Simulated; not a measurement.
**Mg on Cu(100): change of the work function**

How does Mg on the hollow site change the work function of Cu(100) as the layer fills?

Method: plane-wave DFT, PBE, built-in PAW.

Most raw output is cut from this account.

**1. The starting structure**

The cell holds 4 atoms: 4 Cu. Its edges and angles: a = 2.553 Å, b = 2.553 Å, c = 23.415 Å, α = 90.0°, β = 90.0°, γ = 90.0°. Vacuum lies along c.

**2. The clean slab**

The bare slab comes first, as the zero from which every change is counted. The two lowest layers are held at bulk places and the upper ones relax. The dipole correction removes the false field that a one-sided slab makes across the periodic vacuum, so each face gets a flat vacuum level of its own.

Contents of input.yaml:

```yaml
crystal:
  lattice:
    - [2.5526554801, 0.0, 0.0]
    - [0.0, 2.5526554801, 0.0]
    - [0.0, 0.0, 23.415]
  atoms:
    - { symbol: Cu, position: [0.5, 0.5, 0.3843689942] }
    - { symbol: Cu, position: [0.0, 0.0, 0.4614563314] }
    - { symbol: Cu, position: [0.5, 0.5, 0.5385436686] }
    - { symbol: Cu, position: [0.0, 0.0, 0.6156310058] }
kpoints:
  mp_grid: { grid: [12, 12, 1] }
hamiltonian:
  xc: pbe
scf:
  occupations: { method: fermi_dirac, width: 0.1 }
  convergence: { dr2_threshold: 1.0e-08 }
efield:
  axis: 3
  dipole_correction: true
  ramp_position: 0.97
  ramp_width: 0.06
relax:
  f_tol: 0.02
  max_steps: 60
  constraints: [{ sites: [0, 1] }]
output:
  write_potential: true
  write_density: true
  volumetric_format: npy
```

Started as:

```sh
dft run input.yaml --threads 4 --pin off --max-ram 16384MiB --backend cpu --events-out ev --progress --plain --runs-dir out
```

Run time: 20 s. Hardware: 4 threads of Arm Neoverse V1, shared host; peak memory 0.5 GiB; 74 s of CPU time.

Step by step:

```tsv
step	energy less that of the first step (eV)	largest force component (eV/Å)
1	0.0000	0.2181
2	-0.0019	0.1395
3	-0.0033	0.0021
```

The run keeps the 8 symmetry operations that it works with, so distortions that break them were not tested.

The atoms that moved most (Å):

```tsv
atom	dx	dy	dz	length
Cu3	0.000	0.000	0.031	0.031
```

The relaxed structure:

```xyz
4
Lattice="2.5527 0.0000 0.0000 0.0000 2.5527 0.0000 0.0000 0.0000 23.4150" Properties=species:S:1:pos:R:3
Cu    1.2763    1.2763    9.0000
Cu    0.0000    0.0000   10.8050
Cu    1.2763    1.2763   12.6413
Cu    0.0000    0.0000   14.4180
```

Numbers from this step:

* energy at zero smearing: -26499.4726 eV
* work function, upper face: 4.571 eV
* dipole along the normal: 4.05e-4 e·Å

Running mean over 1.805 Å of the planar mean; the ramp of the sawtooth is left out. Electron's electrostatic potential energy less the Fermi level against z:

```tsv
z (Å)	electron's electrostatic potential energy less the Fermi level (eV)
3.0	4.58
3.5	4.58
4.0	4.58
4.5	4.58
5.0	4.58
5.5	4.57
6.0	4.54
6.5	4.45
7.0	4.10
7.5	2.70
8.0	-1.44
8.5	-6.20
9.0	-8.30
9.5	-8.63
10.0	-8.72
10.5	-8.78
11.0	-8.72
11.5	-8.54
12.0	-8.55
12.5	-8.77
13.0	-8.94
13.5	-9.00
14.0	-8.80
14.5	-8.20
15.0	-5.53
15.5	-0.619
16.0	3.08
16.5	4.18
17.0	4.46
17.5	4.54
18.0	4.56
18.5	4.57
19.0	4.57
19.5	4.57
20.0	4.57
```

The relaxation took 3 steps and lowered the energy by 0.0033 eV; the largest force on the free atoms ends at 0.0021 eV/Å.

The work function of the upper face is 4.57 eV.

**3. Adsorbate added, k-mesh 4×4×1, coverage 0.111 ML**

System of this step: Mg/Cu(100). The cell holds 37 atoms: 36 Cu and 1 Mg. Its edges and angles: a = 7.658 Å, b = 7.658 Å, c = 25.574 Å, α = 90.0°, β = 90.0°, γ = 90.0°. Vacuum lies along c.

The clean slab as it ended is repeated in the plane and the adsorbate is set on one face; the cell's size fixes the coverage, and the k-mesh shrinks with it to keep the sampling density about even. Adsorbate and upper layers relax, since the dipole depends on the height.

Contents of input.yaml:

```yaml
crystal:
  lattice:
    - [7.6579664403, 0.0, 0.0]
    - [0.0, 7.6579664403, 0.0]
    - [0.0, 0.0, 25.5740669892]
  atoms:
    - { symbol: Cu, position: [0.1666666667, 0.1666666667, 0.3519189968] }
    - { symbol: Cu, position: [0.0, 0.0, 0.4224983068] }
    - { symbol: Cu, position: [0.1666666667, 0.1666666667, 0.4943026828] }
    - { symbol: Cu, position: [0.0, 0.0, 0.5637730383] }
    - { symbol: Cu, position: [0.1666666667, 0.5, 0.3519189968] }
    - { symbol: Cu, position: [0.0, 0.3333333333, 0.4224983068] }
    - { symbol: Cu, position: [0.1666666667, 0.5, 0.4943026828] }
    - { symbol: Cu, position: [0.0, 0.3333333333, 0.5637730383] }
[... 25 atom lines left out ...]
    - { symbol: Cu, position: [0.6666666667, 0.6666666667, 0.4224983068] }
    - { symbol: Cu, position: [0.8333333333, 0.8333333333, 0.4943026828] }
    - { symbol: Cu, position: [0.6666666667, 0.6666666667, 0.5637730383] }
    - { symbol: Mg, position: [0.1666666667, 0.1666666667, 0.6480810032] }
kpoints:
  mp_grid: { grid: [4, 4, 1] }
hamiltonian:
  xc: pbe
scf:
  occupations: { method: fermi_dirac, width: 0.1 }
  convergence: { dr2_threshold: 1.0e-08 }
efield:
  axis: 3
  dipole_correction: true
  ramp_position: 0.97
  ramp_width: 0.06
relax:
  f_tol: 0.02
  max_steps: 60
  constraints:
    - { sites: [0, 1, 4, 5, 8, 9, 12, 13, 16, 17, 20, 21, 24, 25, 28, 29, 32, 33] }
output:
  write_potential: true
  write_density: true
  volumetric_format: npy
```

It took 16 min on 4 threads; peak memory 11 GiB; 62 min of CPU time.

The steps of the relaxation:

```tsv
step	energy less that of the first step (eV)	largest force component (eV/Å)
1	0.0000	0.6891
2	-0.0808	0.3111
3	-0.0997	0.1232
4	-0.1022	0.0093
```

Forces are held to the 8 operations that the run works with; a distortion that breaks them can't arise in this run.

The atoms that moved most (Å):

```tsv
atom	dx	dy	dz	length
Mg37	0.000	0.000	-0.233	0.233
Cu3	0.000	0.000	-0.029	0.029
Cu20	0.011	0.011	0.019	0.025
Cu16	0.011	-0.011	0.019	0.025
Cu8	-0.011	0.011	0.019	0.025
Cu4	-0.011	-0.011	0.019	0.025
Cu32	0.000	-0.002	0.009	0.009
Cu24	-0.002	0.000	0.009	0.009
```

The relaxed structure:

```cif
data_structure
_symmetry_space_group_name_H-M 'P 1'
_symmetry_Int_Tables_number 1
_cell_length_a 7.6580
_cell_length_b 7.6580
_cell_length_c 25.5741
_cell_angle_alpha 90.000
_cell_angle_beta 90.000
_cell_angle_gamma 90.000
_cell_volume 1499.78
loop_
_atom_site_label
_atom_site_type_symbol
_atom_site_fract_x
_atom_site_fract_y
_atom_site_fract_z
_atom_site_occupancy
Cu1 Cu 0.16667 0.16667 0.35192 1
Cu2 Cu 0.00000 0.00000 0.42250 1
Cu3 Cu 0.16667 0.16667 0.49315 1
Cu4 Cu 0.99855 0.99855 0.56451 1
Cu5 Cu 0.16667 0.50000 0.35192 1
Cu6 Cu 0.00000 0.33333 0.42250 1
Cu7 Cu 0.16667 0.49962 0.49423 1
Cu8 Cu 0.99855 0.33478 0.56451 1
Cu9 Cu 0.16667 0.83333 0.35192 1
Cu10 Cu 0.00000 0.66667 0.42250 1
Cu11 Cu 0.16667 0.83372 0.49423 1
Cu12 Cu 0.00021 0.66667 0.56414 1
Cu13 Cu 0.50000 0.16667 0.35192 1
Cu14 Cu 0.33333 0.00000 0.42250 1
Cu15 Cu 0.49962 0.16667 0.49423 1
Cu16 Cu 0.33478 0.99855 0.56451 1
Cu17 Cu 0.50000 0.50000 0.35192 1
Cu18 Cu 0.33333 0.33333 0.42250 1
Cu19 Cu 0.49988 0.49988 0.49437 1
Cu20 Cu 0.33478 0.33478 0.56451 1
Cu21 Cu 0.50000 0.83333 0.35192 1
Cu22 Cu 0.33333 0.66667 0.42250 1
Cu23 Cu 0.49988 0.83345 0.49437 1
Cu24 Cu 0.33312 0.66667 0.56414 1
Cu25 Cu 0.83333 0.16667 0.35192 1
Cu26 Cu 0.66667 0.00000 0.42250 1
Cu27 Cu 0.83372 0.16667 0.49423 1
Cu28 Cu 0.66667 0.00021 0.56414 1
Cu29 Cu 0.83333 0.50000 0.35192 1
Cu30 Cu 0.66667 0.33333 0.42250 1
Cu31 Cu 0.83345 0.49988 0.49437 1
Cu32 Cu 0.66667 0.33312 0.56414 1
Cu33 Cu 0.83333 0.83333 0.35192 1
Cu34 Cu 0.66667 0.66667 0.42250 1
Cu35 Cu 0.83345 0.83345 0.49437 1
Cu36 Cu 0.66667 0.66667 0.56369 1
Mg37 Mg 0.16667 0.16667 0.63898 1
```

This step gave:

| Property | Result |
| --- | --- |
| energy at zero smearing | -240419.2500 eV |
| work function, upper face | 3.614 eV |
| work function, lower face | 4.513 eV |
| dipole along the normal | 0.2914 e·Å |
| step between the vacuum levels | -0.8992 eV |

Running mean over 1.805 Å of the planar mean; the ramp of the sawtooth is left out. Table of electron's electrostatic potential energy less the Fermi level by z:

```tsv
z (Å)	electron's electrostatic potential energy less the Fermi level (eV)
3.0	4.51
3.5	4.51
4.0	4.51
4.5	4.51
5.0	4.51
5.5	4.50
6.0	4.48
6.5	4.38
7.0	4.04
7.5	2.65
8.0	-1.48
8.5	-6.22
9.0	-8.32
9.5	-8.65
10.0	-8.74
10.5	-8.80
11.0	-8.75
11.5	-8.58
12.0	-8.59
12.5	-8.77
13.0	-8.86
13.5	-8.87
14.0	-8.75
14.5	-8.31
15.0	-5.96
15.5	-1.69
16.0	1.45
16.5	2.27
17.0	2.62
17.5	3.13
18.0	3.43
18.5	3.55
19.0	3.59
19.5	3.61
20.0	3.61
20.5	3.61
21.0	3.61
21.5	3.61
22.0	3.61
22.5	3.61
```

The relaxation took 4 steps and lowered the energy by 0.10 eV; the largest force on the free atoms ends at 0.0093 eV/Å.

The covered face has 3.61 eV, -0.96 eV against the clean one; the bare back face has moved by -0.07 eV, a measure of how thin the slab is.

**4. Adsorbate added, k-mesh 6×6×1, coverage 0.25 ML**

System of this step: Mg/Cu(100). The cell holds 17 atoms: 16 Cu and 1 Mg. Its edges and angles: a = 5.105 Å, b = 5.105 Å, c = 25.574 Å, α = 90.0°, β = 90.0°, γ = 90.0°. Vacuum lies along c.

Another coverage, to see how the dipoles act on each other as their distance changes.

Contents of input.yaml:

```yaml
crystal:
  lattice:
    - [5.1053109602, 0.0, 0.0]
    - [0.0, 5.1053109602, 0.0]
    - [0.0, 0.0, 25.5740669892]
  atoms:
    - { symbol: Cu, position: [0.25, 0.25, 0.3519189968] }
    - { symbol: Cu, position: [0.0, 0.0, 0.4224983068] }
    - { symbol: Cu, position: [0.25, 0.25, 0.4943026828] }
    - { symbol: Cu, position: [0.0, 0.0, 0.5637730383] }
    - { symbol: Cu, position: [0.25, 0.75, 0.3519189968] }
    - { symbol: Cu, position: [0.0, 0.5, 0.4224983068] }
    - { symbol: Cu, position: [0.25, 0.75, 0.4943026828] }
    - { symbol: Cu, position: [0.0, 0.5, 0.5637730383] }
    - { symbol: Cu, position: [0.75, 0.25, 0.3519189968] }
    - { symbol: Cu, position: [0.5, 0.0, 0.4224983068] }
    - { symbol: Cu, position: [0.75, 0.25, 0.4943026828] }
    - { symbol: Cu, position: [0.5, 0.0, 0.5637730383] }
    - { symbol: Cu, position: [0.75, 0.75, 0.3519189968] }
    - { symbol: Cu, position: [0.5, 0.5, 0.4224983068] }
    - { symbol: Cu, position: [0.75, 0.75, 0.4943026828] }
    - { symbol: Cu, position: [0.5, 0.5, 0.5637730383] }
    - { symbol: Mg, position: [0.25, 0.25, 0.6480810032] }
kpoints:
  mp_grid: { grid: [6, 6, 1] }
hamiltonian:
  xc: pbe
scf:
  occupations: { method: fermi_dirac, width: 0.1 }
  convergence: { dr2_threshold: 1.0e-08 }
efield:
  axis: 3
  dipole_correction: true
  ramp_position: 0.97
  ramp_width: 0.06
relax:
  f_tol: 0.02
  max_steps: 60
  constraints: [{ sites: [0, 1, 4, 5, 8, 9, 12, 13] }]
output:
  dos: { projected: true, e_range: [-8, 4] }
  write_potential: true
  write_density: true
  volumetric_format: npy
  elf: true
```

The job ended after 4.2 min (4 threads; peak memory 3.2 GiB; 16 min of CPU time).

Step by step:

```tsv
step	energy less that of the first step (eV)	largest force component (eV/Å)
1	0.0000	0.6407
2	-0.0719	0.3140
3	-0.0920	0.1360
4	-0.0945	0.0348
5	-0.0947	0.0036
```

Forces are held to the 8 operations that the run works with; a distortion that breaks them can't arise in this run.

The atoms that moved most (Å):

```tsv
atom	dx	dy	dz	length
Mg17	0.000	0.000	-0.218	0.218
Cu4	-0.011	-0.011	0.030	0.034
Cu12	0.011	-0.011	0.030	0.034
Cu8	-0.011	0.011	0.030	0.034
Cu16	0.011	0.011	0.030	0.034
Cu3	0.000	0.000	-0.014	0.014
```

The relaxed structure:

```cif
data_structure
_symmetry_space_group_name_H-M 'P 1'
_symmetry_Int_Tables_number 1
_cell_length_a 5.1053
_cell_length_b 5.1053
_cell_length_c 25.5741
_cell_angle_alpha 90.000
_cell_angle_beta 90.000
_cell_angle_gamma 90.000
_cell_volume 666.57
loop_
_atom_site_label
_atom_site_type_symbol
_atom_site_fract_x
_atom_site_fract_y
_atom_site_fract_z
_atom_site_occupancy
Cu1 Cu 0.25000 0.25000 0.35192 1
Cu2 Cu 0.00000 0.00000 0.42250 1
Cu3 Cu 0.25000 0.25000 0.49375 1
Cu4 Cu 0.99778 0.99778 0.56495 1
Cu5 Cu 0.25000 0.75000 0.35192 1
Cu6 Cu 0.00000 0.50000 0.42250 1
Cu7 Cu 0.25000 0.75000 0.49424 1
Cu8 Cu 0.99778 0.50222 0.56495 1
Cu9 Cu 0.75000 0.25000 0.35192 1
Cu10 Cu 0.50000 0.00000 0.42250 1
Cu11 Cu 0.75000 0.25000 0.49424 1
Cu12 Cu 0.50222 0.99778 0.56495 1
Cu13 Cu 0.75000 0.75000 0.35192 1
Cu14 Cu 0.50000 0.50000 0.42250 1
Cu15 Cu 0.75000 0.75000 0.49429 1
Cu16 Cu 0.50222 0.50222 0.56495 1
Mg17 Mg 0.25000 0.25000 0.63956 1
```

Numbers from this step:

| Property | Result |
| --- | --- |
| energy at zero smearing | -107921.8214 eV |
| work function, upper face | 3.175 eV |
| work function, lower face | 4.521 eV |
| dipole along the normal | 0.1939 e·Å |
| step between the vacuum levels | -1.346 eV |

The density of states has structure finer than the step of the table below, so its rows give means over 0.25 eV, whole bins alone (the curve runs from -8 to 1.98 eV). Peaks (eV: height): -2.830: 88.3, -2.710: 92.8, -2.350: 101, -2.140: 79.2, -1.950: 81.2, -1.710: 94.4, -1.500: 98.0.

Table of density of states by energy, zero at the Fermi level; means over each step:

```tsv
energy (eV)	density of states (states/eV a cell)
-7.75	1.11
-7.50	1.18
-7.25	1.70
-7.00	2.64
-6.75	2.97
-6.50	1.80
-6.25	2.59
-6.00	2.90
-5.75	3.88
-5.50	3.45
-5.25	5.06
-5.00	7.35
-4.75	12.6
-4.50	17.8
-4.25	23.6
-4.00	40.2
-3.75	26.7
-3.50	34.7
-3.25	42.9
-3.00	45.7
-2.75	65.5
-2.50	52.3
-2.25	74.0
-2.00	65.6
-1.75	80.7
-1.50	52.6
-1.25	11.1
-1.00	8.42
-0.75	5.33
-0.50	5.48
-0.25	6.37
0.00	7.67
0.25	5.71
0.50	5.15
0.75	6.99
1.00	3.96
1.25	4.58
1.50	6.63
1.75	6.84
```

Projected DOS per atom over height of the atomic layer and energy from the Fermi level. Layers: Cu4 Cu4 Cu4 Cu4 Mg from below.

Ten even steps from '0' (0.00 states/eV) to '9' (5.65 states/eV), each cell a mean:
```
00000
00000
00000
00000
00000
00000
00000
53320
96780
85580
55670
35450
23330
14420
02210
00100
00000
00000
00000
00000
00000
00000
```
Columns: height of the atomic layer (Å) from 9 to 16.4; rows upwards: energy from the Fermi level (eV) from -7.96 to 1.95.

Electrostatic potential energy in the ca plane at fractional y = 0.250, with atoms of Cu and Mg within 0.2 Å of it. With pseudopotentials it is smooth inside the atoms' cores, unlike the true potential.

Ten even steps from '0' (-52 eV) to '9' (6 eV), each cell a mean:
```
99988899999998889999999999999999999999999999
99853479999985347999999999999999999999999999
99610048999961004899999999999999999999999999
99610048999961003899999999999999999999999999
99731269999973125999999999999999999999999999
99976789999997668999999999999999999999999999
99999999999999999999999999999999999999999999
99988899999998889999999888899999999999999999
99853479999985347999998744789999999999999999
99610048999961004899998300379999999999999999
99610048999951003899997200378999999999999999
99731269999973126999998522589999999999999999
99976789999997678999999877889999999999999999
99999999999999999999999998999999999999999999
```
Columns run along c (16.0 Å, from fractional 0.29 to 0.92 of the cell; values clipped at the 3rd and 97th percentile), rows up along a (5.1 Å). Atoms in or near the plane, at fractional coordinates: Cu at (0.35, 0.25), Cu at (0.49, 0.25), Cu at (0.35, 0.75), Cu at (0.49, 0.75), Mg at (0.64, 0.25).

ELF in the ca plane at fractional y = 0.250, with atoms of Cu and Mg within 0.2 Å of it. It is the smooth field of the valence electrons, not physical close to the nuclei.

Ten even steps from '0' (0.00) to '9' (0.91), each cell a mean:
```
12221222222322112222233455566532100000000000
11122212222212221222223333332110000000000000
11237521222213752122222211110000000000000000
11248621222224862122222111100000000000000000
11124322222212432222222222211000000000000000
11112122222221212222223444444321000000000000
12222223222332222322234544577753200000000000
12221222222322112222234210158987421000000000
11122212222212221222332123117998642000000000
11237521222223752122331334305999752100000000
11248621222224862122331333304999752100000000
11124322222212432222331244206999742000000000
11112122222221212222333111038997531000000000
12222223222332222322234432468875310000000000
```
Columns run along c (16.0 Å, from fractional 0.29 to 0.92 of the cell), rows up along a (5.1 Å). Atoms in or near the plane, at fractional coordinates: Cu at (0.35, 0.25), Cu at (0.49, 0.25), Cu at (0.35, 0.75), Cu at (0.49, 0.75), Mg at (0.64, 0.25).

(Part 1 of 2 ends here.)

[Logs are printed without paths, hosts, clocks, repeated set-up lines and the standing remarks that a program may print on its own settings, such as how far it seeks lower states.]

[Hosts, paths, dates, database ids (printed as entryN), source tags and the programs' standing remarks are cut or masked in the printed files.]

[Maps of the electrostatic potential energy from the program leave out the sawtooth potential of an applied field or a dipole correction, so their vacuum need not be flat; planar profiles and work functions include it.]
